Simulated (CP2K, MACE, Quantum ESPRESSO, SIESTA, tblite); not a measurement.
# Counterpoise by hand: h-BN on Pd(111) (46 atoms), CP2K double zeta, PBE+D3(BJ)

The cell holds 46 atoms (28 Pd, 9 B and 9 N). Recipe: 1 layer(s) of h-BN at its own lattice constant on a slab of Pd(111) strained in the plane by up to 2.2 % to a common cell of 49 Å^2; gaps of 2.35 Å as starting values, 15 Å of vacuum, lowest layers held; not relaxed, displaced by a Gaussian of 0.01 Å. Lattice constants are starting values near those of PBE.

Calculated with CP2K 2026.2: PBE+D3(BJ); DZVP-UZH, GTH-PBE potentials, 600 Ry; k-points Γ. All runs use one cell and frozen positions; the face is 49.18 Å².

```
                                              run  free energy (eV)
                                       whole cell        -99657.478
                                 lower part alone        -96502.440
                                 upper part alone         -3154.034
lower part, with the upper part's basis functions        -96502.498
upper part, with the lower part's basis functions         -3154.106
```

Task: Find the interaction energy per area with and without counterpoise, and the basis set superposition error of each part.

Worked:

Uncorrected: -99657.478 − (-96502.440) − (-3154.034) = -1.004 eV, or -20.4 meV/Å².

The added functions change the lower part by -96502.498 − (-96502.440) = -0.058 eV and the upper part by -3154.106 − (-3154.034) = -0.072 eV, both downwards, as a larger basis should.

Counterpoise: -99657.478 − (-96502.498) − (-3154.106) = -0.874 eV, or -17.8 meV/Å².

A plane-wave run of the same three cells (Quantum ESPRESSO, PBE+D3(BJ); plane waves, SSSP efficiency, 60/480 Ry; k-points Γ), whose basis doesn't follow the atoms, gives -1.244 eV, or -25.3 meV/Å². The uncorrected value lies 4.9 meV/Å² from it and the corrected one 7.5, on the same side.

Limits: the two programs also differ in potentials, and the geometry isn't a DFT minimum.

Measured cost of this study's runs, whether or not they are used above, on shared hosts:

| program | run | level | formula | atoms | k-mesh | basis | hardware | runs | wall time |
| --- | --- | --- | --- | --- | --- | --- | --- | --- | --- |
| Quantum ESPRESSO's pw.x | SCF | PBE+D3(BJ) | B9Pd28N9; Pd; BN | 18 to 46 | 1×1×1 | – | 4 MPI ranks of Arm Neoverse V2 | 7 | 52 s to 4.5 min each |

[Logs are printed without paths, hosts, clocks, repeated set-up lines and the standing remarks that a program may print on its own settings, such as how far it seeks lower states.]

[Hosts, paths, dates, database ids (printed as entryN), source tags and the programs' standing remarks are cut or masked in the printed files.]

[This study's Quantum ESPRESSO runs used version 7.5.]
